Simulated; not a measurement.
# Transmission past a defect: armchair BN nanoribbon (N = 3, H edges), P in place of one edge or surface N, part 4 of 4

Wanted: the relaxed defect and the transmission past it, beside the channels of the perfect wire.

DFT PBE, plane waves, PAW; relaxation of a wire's period (the session's first sound run).

So far. Step 3 (Bands of the perfect wire): At the computed energy nearest the Fermi level there are 0 channels a spin; the gap is 4.64 eV. Step 4 (Relaxing the junction): The largest force component on a free atom ends at 0.044 eV/Å, under the limit of 0.06. P ends nearest to H at 1.42 Å, B at 1.88 Å and B at 1.91 Å. 6 atoms of the wire itself, hydrogen apart, moved by over 0.45 Å, up to 1.63 Å.

## Step 5: Transmission

This step: DFT PBE, plane waves, PAW; transmission of a junction in a wire.

The cell is now read as a scatterer between two semi-infinite leads, named by two sites one period apart. The scattering states in its self-consistent potential are matched to the leads' states at each energy. One point across is taken, as for a wire in vacuum.

input.yaml

```yaml
crystal:
  lattice:
    - [11.503, 0.0, 0.0]
    - [0.0, 7.0, 0.0]
    - [0.0, 0.0, 30.9633277827]
  atoms:
    - { symbol: B, position: [0.392216367, 0.5, 0.000701749] }
    - { symbol: B, position: [0.607812504, 0.5, 0.000701749] }
    - { symbol: "N", position: [0.394732739, 0.5, 0.046595071] }
    - { symbol: "N", position: [0.605296131, 0.5, 0.046595071] }
    - { symbol: H, position: [0.317739694, 0.5, 0.062587179] }
    - { symbol: H, position: [0.682289177, 0.5, 0.062587179] }
    - { symbol: B, position: [0.500014435, 0.5, 0.071820643] }
    - { symbol: "N", position: [0.500014435, 0.5, 0.119236233] }
    - { symbol: H, position: [0.29903744, 0.5, 0.125786249] }
    - { symbol: H, position: [0.700991431, 0.5, 0.125786249] }
    - { symbol: B, position: [0.392216367, 0.5, 0.143558892] }
    - { symbol: B, position: [0.607812504, 0.5, 0.143558892] }
    - { symbol: "N", position: [0.394732739, 0.5, 0.189452214] }
    - { symbol: "N", position: [0.605296131, 0.5, 0.189452214] }
    - { symbol: H, position: [0.317739694, 0.5, 0.205444322] }
    - { symbol: H, position: [0.682289177, 0.5, 0.205444322] }
    - { symbol: B, position: [0.500014435, 0.5, 0.214677786] }
    - { symbol: "N", position: [0.500014435, 0.5, 0.262093376] }
    - { symbol: H, position: [0.29903744, 0.5, 0.268643392] }
    - { symbol: H, position: [0.700991431, 0.5, 0.268643392] }
    - { symbol: B, position: [0.3920430622, 0.5119817657, 0.2860881821] }
    - { symbol: B, position: [0.6078514859, 0.5078597675, 0.2862599329] }
    - { symbol: "N", position: [0.3944623134, 0.5407704411, 0.3314808942] }
    - { symbol: "N", position: [0.6052101626, 0.529155576, 0.3319433068] }
    - { symbol: H, position: [0.3176286003, 0.5554389805, 0.3472772299] }
    - { symbol: H, position: [0.682031836, 0.5354188861, 0.3480255153] }
    - { symbol: B, position: [0.4997986376, 0.5557370974, 0.3561386423] }
    - { symbol: "N", position: [0.4995236659, 0.5996591832, 0.4026496809] }
    - { symbol: H, position: [0.333019507, 0.7789214419, 0.3963592712] }
    - { symbol: H, position: [0.6613718667, 0.4138848947, 0.4140949523] }
    - { symbol: B, position: [0.4115983226, 0.7265631857, 0.4191755711] }
    - { symbol: B, position: [0.5868994304, 0.5119420703, 0.4302268019] }
    - { symbol: P, position: [0.4276982953, 0.8311023455, 0.4746413219] }
    - { symbol: "N", position: [0.5865877705, 0.5292860462, 0.4761339954] }
    - { symbol: H, position: [0.313641241, 0.8549344524, 0.4909725842] }
    - { symbol: H, position: [0.6454141363, 0.4439118154, 0.4915148227] }
    - { symbol: B, position: [0.5087986014, 0.6324455179, 0.5041854471] }
    - { symbol: "N", position: [0.5065884305, 0.5971155893, 0.5505425731] }
    - { symbol: H, position: [0.3256201025, 0.7353669356, 0.5599647305] }
    - { symbol: H, position: [0.6870310384, 0.4482288743, 0.552571015] }
    - { symbol: B, position: [0.4070283211, 0.6557989697, 0.5762678972] }
    - { symbol: B, position: [0.6022603493, 0.500885197, 0.5721295041] }
    - { symbol: "N", position: [0.4055739635, 0.6152196601, 0.6212246604] }
    - { symbol: "N", position: [0.5975542582, 0.4709472034, 0.6174365369] }
    - { symbol: H, position: [0.3349004322, 0.6562871211, 0.6385538326] }
    - { symbol: H, position: [0.6667995321, 0.4084370414, 0.632070145] }
    - { symbol: B, position: [0.5006693966, 0.5275131258, 0.6440125382] }
    - { symbol: "N", position: [0.5000336192, 0.503595992, 0.6909504022] }
    - { symbol: H, position: [0.2996985834, 0.4986713167, 0.6966834972] }
    - { symbol: H, position: [0.7004694176, 0.5004794425, 0.6967974379] }
    - { symbol: B, position: [0.392216367, 0.5, 0.714987463] }
    - { symbol: B, position: [0.607812504, 0.5, 0.714987463] }
    - { symbol: "N", position: [0.394732739, 0.5, 0.760880785] }
    - { symbol: "N", position: [0.605296131, 0.5, 0.760880785] }
    - { symbol: H, position: [0.317739694, 0.5, 0.776872893] }
    - { symbol: H, position: [0.682289177, 0.5, 0.776872893] }
    - { symbol: B, position: [0.500014435, 0.5, 0.786106357] }
    - { symbol: "N", position: [0.500014435, 0.5, 0.833521947] }
    - { symbol: H, position: [0.29903744, 0.5, 0.840071963] }
    - { symbol: H, position: [0.700991431, 0.5, 0.840071963] }
    - { symbol: B, position: [0.392216367, 0.5, 0.857844606] }
    - { symbol: B, position: [0.607812504, 0.5, 0.857844606] }
    - { symbol: "N", position: [0.394732739, 0.5, 0.903737928] }
    - { symbol: "N", position: [0.605296131, 0.5, 0.903737928] }
    - { symbol: H, position: [0.317739694, 0.5, 0.919730036] }
    - { symbol: H, position: [0.682289177, 0.5, 0.919730036] }
    - { symbol: B, position: [0.500014435, 0.5, 0.9289635] }
    - { symbol: "N", position: [0.500014435, 0.5, 0.97637909] }
    - { symbol: H, position: [0.29903744, 0.5, 0.982929106] }
    - { symbol: H, position: [0.700991431, 0.5, 0.982929106] }
kpoints:
  mp_grid: { grid: [1, 1, 3] }
scf:
  occupations: { method: fermi_dirac, width: 0.05 }
hamiltonian:
  xc: pbe
output:
  transmission:
    e_range: [-1.26, 1.26]
    de: 0.035
    kmesh: [1, 1]
    reduced_basis: true
    leads: [[60, 0]]
  dos: { projected: true, e_range: [-4, 3] }
  write_potential: true
  write_density: true
  volumetric_format: npy
  elf: true
basis:
  ecutwfc: "350 eV"
```

Started as:

```console
$ dft run input.yaml --threads 4 --pin off --max-ram 16384MiB --backend cpu --events-out ev --progress --plain --runs-dir out
```

Numbers of over 12 decimals in the logs are rounded to 6 here.

What it wrote:

```text
[...]
Crystal: 70 atoms, lattice volume = 2493.198 Å³
Basis set: ecut = 350 eV, 37169 PW (Γ)
Bands: 168, of which v1, the nominal top of the filled ones, is band 98 counted from 1 (97 counted from 0)
Symmetry: 1 space group operations
[...]
k-points: 2 of 3 (time reversal used)
[...]
SCF iter   1: F=—  HF=-12195.788322 eV  |F-HF|=—  |Δ(HF+E_count)|=         —  Δρ=2.52e-3  dr2=1.07e-1  ethr=1.77e-3  ⟨swp⟩=9.0  Hψ=2000  notcnv=0  defer=81
[...]
SCF iter   8: F=-12195.825820 eV  HF=-12195.825820 eV  |F-HF|=1.59e-8  |Δ(HF+E_count)|=   3.06e-7  Δρ=1.66e-6  dr2=7.08e-8  ethr=5.10e-11  ⟨swp⟩=31.0  Hψ=3502  notcnv=0
SCF 1 converged in 8 iterations: F = -12195.825820 eV  dr2 = 7.08e-8
[...]
transmission: 35 of 210 steps passed
transmission: 70 of 210 steps passed
[...]
transmission: 210 of 210 steps passed
WARN: The output density's exchange-correlation potential varies sharply where the density is thin. Do not read a vacuum level from v_tot or v_xc, or from such a field of the output density. On a cell that repeats whose density bears no net charge and no dipole along the vacuum's axis use v_es (v_loc + v_h of the components); under efield.dipole_correction with no amplitude use v_es + v_field, which holds any externa [...]
Second SCF, for the conductance: iteration 1, dr2 2.540e-7 eV
Second SCF, for the conductance: iteration 2, dr2 1.115e-7 eV
Second SCF, for the conductance: iteration 3, dr2 2.281e-8 eV
transmission: 35 of 210 steps passed
transmission: 70 of 210 steps passed
[...]
transmission: 210 of 210 steps passed
SCF converged after 8 iterations
Free energy (F): -12195.825820 eV
[...]
Internal energy: -12195.825820 eV  (E = F + TS)
E sigma→0 (E₀):  -12195.825820 eV
Fermi energy:    -2.014398 eV
[...]
--- Band table (eV) ---
  k-point 0: bands = [... 94 lower, -4.6465, -4.5078, -4.2584, -3.9812, -0.0461, 0.3935, 0.6285, 0.6772, ... 66 higher]
  k-point 1: bands = [... 94 lower, -4.7124, -4.4695, -4.2592, -3.9834, -0.0465, 0.4190, 0.5543, 0.6799, ... 66 higher]
--- Transmission ---
  basis      : 591 plane waves across, 35 finite elements along
  points     : 1, standing for a mesh of 1 x 1
[...]
crystal 0  : N3H4B3, at the sites [60, 0], period 4.4233 Å, over 17.69 Å; its Hamiltonian steps by up to 71.8 meV: too much for a lead, lay more layers or, if its atoms are ordered, name the step of that order
[...]
channels       : 0.000000e0 a spin
[...]
slowest decay  : 0.3467 /Å at (0.0000, 0.0000)
  junction   : crystal 0 to crystal 0, 2.64 to 29.18 Å
    transmission   : 0.000000e0 a spin
[...]
```

The job ended after 2.7 min (4 threads of Arm Neoverse V1, shared host; peak memory 3.5 GiB).

Numbers from this step:

| Item | Value |
| --- | --- |
| transmission at the energy nearest the Fermi level, one spin | 0 |
| step of the lead's Hamiltonian | 71.8 meV |
| slowest decay in the lead at the energy nearest the Fermi level | 0.3467 Å⁻¹ |

The transmission, one spin stays at 0 for energy from -1.26 to 1.26 eV.

The open channels of the lead, one spin stays at 0 for energy from -1.26 to 1.26 eV.

Projected DOS an atom over height of the atomic layer and energy from the Fermi level.  broadened by a Gaussian of 0.15 eV, since few k-points sample the long cell.

Ten even steps from '0' (0.00 states/eV) to '9' (1.89 states/eV), each cell a mean:
```
00000000000000000000000000000
00000000000000000000000000000
00000000000000000000000000000
00000000000000000000000000000
00000000000000000000000000000
00000000000000000000000000000
00000000000000000000000000000
00000000000000000000000000000
00000000000000000000000000000
00000000000000000000000000000
00000000000000000000000000000
00000000000000000000000000000
00000000000000000000000000000
00000000000000700000000000000
00000000000000600000001010100
01010100010100200010101000100
01000100010210301010002000100
14000300010110301160028001600
29002900180110201290017002900
24012501270000201120212011301
11022101120110202210221021101
10011102210110202210221011002
```
Columns: height of the atomic layer (Å) from 0.0217 to 30.4 (not evenly spaced); rows upwards: energy from the Fermi level (eV) from -3.98 to 1.47.

Electrostatic potential energy in the ca plane at fractional y = 0.528, with atoms of B and N and H within 0.2 Å of it. With pseudopotentials it is smooth inside the atoms' cores, unlike the true potential.

Values in eV, 13 rows by 16 columns, each cell a mean:
```
  2   2   2   2   2   2   2   2   2   2   2   2   2   2   2   2
  2   2   2   2   2   2   1   2   2   2   1   1   2   2   2   2
  2   1   1   1   2   1   1   1   1   1   1   1   2   2   2   2
  0  -4  -6  -6  -7   0  -9  -1 -13   0  -9  -4   1   1   1   1
-23 -32  -9  -4 -31 -21 -24  -1 -22 -23 -38  -6  -3 -18 -15  -9
-23 -32 -14 -12 -31 -22 -26  -7 -27 -23 -36 -11 -11 -42 -35 -22
 -5 -13 -41 -37 -18  -4 -39 -29 -38  -4 -22 -34 -23  -5  -2  -9
-31 -41  -9  -7 -39 -30 -26  -3 -29 -31 -42  -6  -1   1   2   0
-15 -23 -10  -5 -22 -13 -23  -1 -20 -15 -29  -5   1   1   2   2
  1  -2  -2  -4  -4   0  -4   0  -8   1  -3  -1   1   2   2   2
  2   1   1   1   2   1   1   1   2   2   1   1   2   2   2   2
  2   2   2   2   2   2   2   2   2   2   2   2   2   2   2   2
  2   2   2   2   2   2   2   2   2   2   2   2   2   2   2   2
```
Columns run along c (16.0 Å, from fractional 0.00 to 0.52 of the cell; values clipped at the 3rd and 97th percentile), rows up along a (11.5 Å). Atoms in or near the plane, at fractional coordinates: B at (0.00, 0.39), B at (0.00, 0.61), N at (0.05, 0.39), N at (0.05, 0.61), H at (0.06, 0.32), H at (0.06, 0.68), B at (0.07, 0.50), N at (0.12, 0.50), H at (0.13, 0.30), H at (0.13, 0.70), B at (0.14, 0.39), B at (0.14, 0.61), N at (0.19, 0.39), N at (0.19, 0.61) and more.

ELF in the ca plane at fractional y = 0.528, with atoms of B and N and H within 0.2 Å of it. It is the smooth field of the valence electrons, not physical close to the nuclei.

Values in units of 1e-1, 13 rows by 16 columns, each cell a mean:
```
 0.0  0.0  0.0  0.0  0.0  0.0  0.0  0.0  0.0  0.0  0.0  0.0  0.0  0.0  0.0  0.0
 0.0  0.4  3.3  0.3  0.0  0.0  0.0  0.0  0.0  0.0  0.4  0.7  0.0  0.0  0.2  3.1
 0.8  2.9  9.5  2.2  1.0  0.7  1.4  1.3  0.1  0.1  3.7  7.2  0.5  0.1  1.6  9.5
 7.9  4.3 10.0  3.6  6.8  4.8  5.2  4.8  1.4  2.1  5.4  9.4  2.0  2.6  2.4 10.0
 7.8  2.6  7.2  5.5  6.9  4.3  5.2  5.3  6.3  6.3  3.1  6.4  5.9  6.9  1.9  7.3
 6.9  3.7  6.4  5.1  6.5  4.1  5.2  3.8  6.5  6.1  3.2  6.0  5.4  7.7  3.9  6.3
 3.7  7.0  6.3  2.3  4.5  4.4  7.8  4.8  3.6  4.9  6.9  7.2  1.6  4.2  5.1  6.0
 6.7  2.5  5.3  5.7  5.9  3.9  4.9  3.0  0.8  2.1  3.2  5.0  5.5  8.1  3.0  5.4
 8.7  3.4  8.8  5.0  7.8  5.1  0.6  0.9  0.9  0.6  0.5  2.4  4.6  6.0  1.9  8.7
 6.3  4.1  9.9  3.3  5.5  4.5  0.1  0.2  0.3  0.1  0.5  1.9  0.6  1.2  2.1  9.9
 0.3  2.3  8.8  1.7  0.4  0.4  0.0  0.0  0.0  0.0  0.1  0.3  0.0  0.0  1.2  8.7
 0.0  0.2  1.7  0.1  0.0  0.0  0.0  0.0  0.0  0.0  0.0  0.0  0.0  0.0  0.1  1.5
 0.0  0.0  0.0  0.0  0.0  0.0  0.0  0.0  0.0  0.0  0.0  0.0  0.0  0.0  0.0  0.0
```
Columns run along c (16.0 Å, from fractional 0.19 to 0.71 of the cell), rows up along a (11.5 Å). Atoms in or near the plane, at fractional coordinates: H at (0.21, 0.32), H at (0.21, 0.68), B at (0.21, 0.50), N at (0.26, 0.50), H at (0.27, 0.30), H at (0.27, 0.70), B at (0.29, 0.39), B at (0.29, 0.61), N at (0.33, 0.39), N at (0.33, 0.61), H at (0.35, 0.32), H at (0.35, 0.68), B at (0.36, 0.50), B at (0.43, 0.59) and more.

Valence density in the ca plane at fractional y = 0.528, with atoms of B and N and H within 0.2 Å of it. It is the smooth field of the valence electrons, not physical close to the nuclei.

Ten even steps from '0' (0.0 e/Å³) to '9' (3.6 e/Å³), each cell a mean:
```
00000000000000000000000000000000000000000000
00000000000000000000000000000000000000000000
00000000000000000000000000000000000000000000
00000000000000000000000000000000000000000000
00000000000000000000000000000000000000000000
00000000000000000000000000000000000000000000
00001200000100000000000000000000000000001210
10002321012420000000000000001110000000001321
10001212368620000111124420001111134310000221
10001212489720001111379831001211257620001111
21124421135421112321257631012431123431123431
12379720001211245421012211125531001211358851
11357621012321234210000000013320001221247741
20012322357621001000000000000100013321012321
10001112589720000000000000000000013310000111
10001221235520000000000000000000001100001221
10002310001210000000000000000000000000001321
00000100000000000000000000000000000000000100
00000000000000000000000000000000000000000000
00000000000000000000000000000000000000000000
00000000000000000000000000000000000000000000
00000000000000000000000000000000000000000000
00000000000000000000000000000000000000000000
00000000000000000000000000000000000000000000
```
Columns run along c (16.0 Å, from fractional 0.22 to 0.73 of the cell), rows up along a (11.5 Å). Atoms in or near the plane, at fractional coordinates: N at (0.26, 0.50), H at (0.27, 0.30), H at (0.27, 0.70), B at (0.29, 0.39), B at (0.29, 0.61), N at (0.33, 0.39), N at (0.33, 0.61), H at (0.35, 0.32), H at (0.35, 0.68), B at (0.36, 0.50), B at (0.43, 0.59), N at (0.48, 0.59), B at (0.57, 0.60), B at (0.64, 0.50) and more.

The transmission at the computed energy nearest the Fermi level is 0, with 0 channels a spin open in the lead. The lead's Hamiltonian steps by 71.8 meV, which the program calls too much for a lead.

## Step 6: The perfect wire

This step: DFT PBE, plane waves, PAW; channels and complex bands of a perfect wire; changed: output.transmission.e_range = [-0.02, 0.02], output.transmission.de = 0.01, scf.max_iter = 75.

System of this step: armchair BN nanoribbon (N = 3, H edges). The cell holds 10 atoms: 3 B, 3 N and 4 H. Cell: a = 11.503 Å, b = 7.000 Å, c = 4.423 Å, α = 90.0°, β = 90.0°, γ = 90.0°. Vacuum lies along a and b. The structure's axis is c.

The input of the run on the perfect lead is made doubtful on purpose.

input.yaml

```yaml
crystal:
  lattice:
    - [11.503, 0.0, 0.0]
    - [0.0, 7.0, 0.0]
    - [0.0, 0.0, 4.4233325404]
  atoms:
    - { symbol: B, position: [0.392216367, 0.5, 0.004912244] }
    - { symbol: B, position: [0.607812504, 0.5, 0.004912244] }
    - { symbol: "N", position: [0.394732739, 0.5, 0.326165498] }
    - { symbol: "N", position: [0.605296131, 0.5, 0.326165498] }
    - { symbol: H, position: [0.317739694, 0.5, 0.438110253] }
    - { symbol: H, position: [0.682289177, 0.5, 0.438110253] }
    - { symbol: B, position: [0.500014435, 0.5, 0.502744501] }
    - { symbol: "N", position: [0.500014435, 0.5, 0.834653632] }
    - { symbol: H, position: [0.29903744, 0.5, 0.880503743] }
    - { symbol: H, position: [0.700991431, 0.5, 0.880503743] }
kpoints:
  mp_grid: { grid: [1, 1, 19] }
scf:
  occupations: { method: fermi_dirac, width: 0.05 }
  max_iter: 75
hamiltonian:
  xc: pbe
output:
  transmission:
    e_range: [-0.02, 0.02]
    de: 0.01
    kmesh: [1, 1]
    reduced_basis: true
    leads: [[0, 0]]
basis:
  ecutwfc: "350 eV"
```

What it wrote:

```text
[...]
Crystal: 10 atoms, lattice volume = 356.171 Å³
Basis set: ecut = 350 eV, 5335 PW (Γ)
Bands: 24, of which v1, the nominal top of the filled ones, is band 14 counted from 1 (13 counted from 0)
Symmetry: 4 space group operations
[...]
k-points: 10 of 19 (time reversal used)
[...]
SCF iter   1: F=—  HF=-1689.545469 eV  |F-HF|=—  |Δ(HF+E_count)|=         —  Δρ=2.49e-3  dr2=1.28e-2  ethr=1.77e-3  ⟨swp⟩=7.3  Hψ=1435  notcnv=0  defer=1
[...]
SCF iter   7: F=-1689.551049 eV  HF=-1689.551049 eV  |F-HF|=2.41e-8  |Δ(HF+E_count)|=   4.44e-8  Δρ=3.37e-6  dr2=2.19e-8  ethr=3.57e-10  ⟨swp⟩=11.7  Hψ=1188  notcnv=0
SCF 1 converged in 7 iterations: F = -1689.551049 eV  dr2 = 2.19e-8
[...]
transmission: 5 of 30 steps passed
transmission: 10 of 30 steps passed
[...]
transmission: 30 of 30 steps passed
SCF converged after 7 iterations
Free energy (F): -1689.551049 eV
[...]
Internal energy: -1689.551049 eV  (E = F + TS)
E sigma→0 (E₀):  -1689.551049 eV
Fermi energy:    -1.904175 eV
[...]
--- Band table (eV; the first three rows and the last of 10) ---
  k-point 0: bands = [... 10 lower, -6.5461, -5.4508, -5.2232, -4.2228, 0.4157, 0.7696, 1.4930, 1.5454, ... 6 higher]
  k-point 1: bands = [... 10 lower, -6.5269, -5.4738, -5.2184, -4.2719, 0.4642, 0.7859, 1.4674, 1.5657, ... 6 higher]
  k-point 2: bands = [... 10 lower, -6.4862, -5.5399, -5.2038, -4.4123, 0.6018, 0.8350, 1.3949, 1.6268, ... 6 higher]
  k-point 9: bands = [... 10 lower, -6.7674, -6.3422, -6.2677, -5.0291, 0.6454, 2.0121, 2.4201, 2.7533, ... 6 higher]
--- Transmission ---
  basis      : 591 plane waves across, 5 finite elements along
  points     : 1, standing for a mesh of 1 x 1
[...]
crystal 0  : N3H4B3, at the sites [0, 0], period 4.4233 Å: whole cells are its period
[...]
channels       : 0.000000e0 a spin
[...]
slowest decay  : 0.3476 /Å at (0.0000, 0.0000)
```

The job ended after 6.1 s (4 threads; peak memory 0.53 GiB).

Residual by cycle:

cycle, log10 residual and a bar from the least value:
```
        1       -1.9 ##############################
        2       -2.6 ###########################
        3       -3.3 #######################
        4       -4.6 ################
        5       -5.4 ############
        6       -6.4 #######
        7       -7.7
```

The run finished. A setting was moved off its sound value on purpose, so it serves as a test and not as the result.

The fault put into the input: a range too narrow for a conductance (output.transmission.e_range = [-0.02, 0.02] and output.transmission.de = 0.01).

## Step 7: Outcome

The undoped leads have a gap, so the conductance at their level is exponentially small; the transmission in the bands is what a gate or doping would reach. Transport is coherent and elastic here: the atoms are frozen, so scattering by vibrations plays no part. With P in place of one edge or surface N several atoms of the wire itself moved far in the relaxation, so the changed stretch between the held leads may scatter as well as the defect. In 1 run the program finds the step of the lead's Hamiltonian too large, so longer leads may change the transmission. A cutoff under the files' recommended one was taken to save time; its effect on T(E) was not tested here.

[Logs are printed without paths, hosts, clocks, repeated set-up lines and the standing remarks that a program may print on its own settings, such as how far it seeks lower states.]

[Hosts, paths, dates, database ids (printed as entryN), source tags and the programs' standing remarks are cut or masked in the printed files.]
